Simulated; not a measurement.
Computed results, one entry a study.

1T-PtSe2 bilayer (AB) in a perpendicular field. The cell holds 6 atoms: 4 Se and 2 Pt. Its edges and angles: a = 3.708 Å, b = 3.708 Å, c = 26.217 Å, α = 90.0°, β = 90.0°, γ = 120.0°. Regions: layer 1: 1T-PtSe2, 3 atoms (2 Se and 1 Pt); layer 2: 1T-PtSe2, 3 atoms (2 Se and 1 Pt). Vacuum lies along c. The calculation used plane-wave DFT, PBE-D3(BJ), built-in PAW (and 1 further level or step), with cutoff 420 eV, 12×12×1 k-mesh, smearing width 0.02585 eV, 2 layers, stack 1T-PtSe2 bilayer (AB), PAW set soft 2 in one of its runs. The gap without field is 0.661 eV and the ionisation energy, upper face is 5.13 eV. The electron affinity, upper face is 4.47 eV and the equivalent conductor thickness, atoms held is 10.1 Å. It took 12 runs, 3.5 min in all on 4 threads of Intel Xeon Platinum 8488C (Sapphire Rapids), shared host (the runs of this entry). The induced dipole equals that of a perfect conductor 10.06 Å thick, while the outer atoms lie 8.22 Å apart; an out-of-plane ε follows only once a thickness t is chosen, by 1 − 1/ε = 10.06 Å / t. The gap goes from 0.66 eV to 0.64 eV at -0.4 V/Å. The program's warnings: xc potential rough in thin density. Semilocal functionals give gaps that are too small, and excitons are not included. Spin-orbit coupling is left out, which matters for the bands of elements this heavy.

```xyz
6
Lattice="3.7078 0.0000 0.0000 -1.8539 3.2110 0.0000 0.0000 0.0000 26.2175" Properties=species:S:1:pos:R:3
Se    1.8539    1.0703    9.0000
Pt    0.0000    0.0000   10.3273
Se    0.0000    2.1407   11.6465
Se    0.0000    0.0000   14.5710
Pt    0.0000    2.1407   15.8902
Se    1.8539    1.0703   17.2175
```

[Logs are printed without paths, hosts, clocks, repeated set-up lines and the standing remarks that a program may print on its own settings, such as how far it seeks lower states.]

[Hosts, paths, dates, database ids (printed as entryN), source tags and the programs' standing remarks are cut or masked in the printed files.]

[Maps of the electrostatic potential energy from the program leave out the sawtooth potential of an applied field or a dipole correction, so their vacuum need not be flat; planar profiles and work functions include it.]
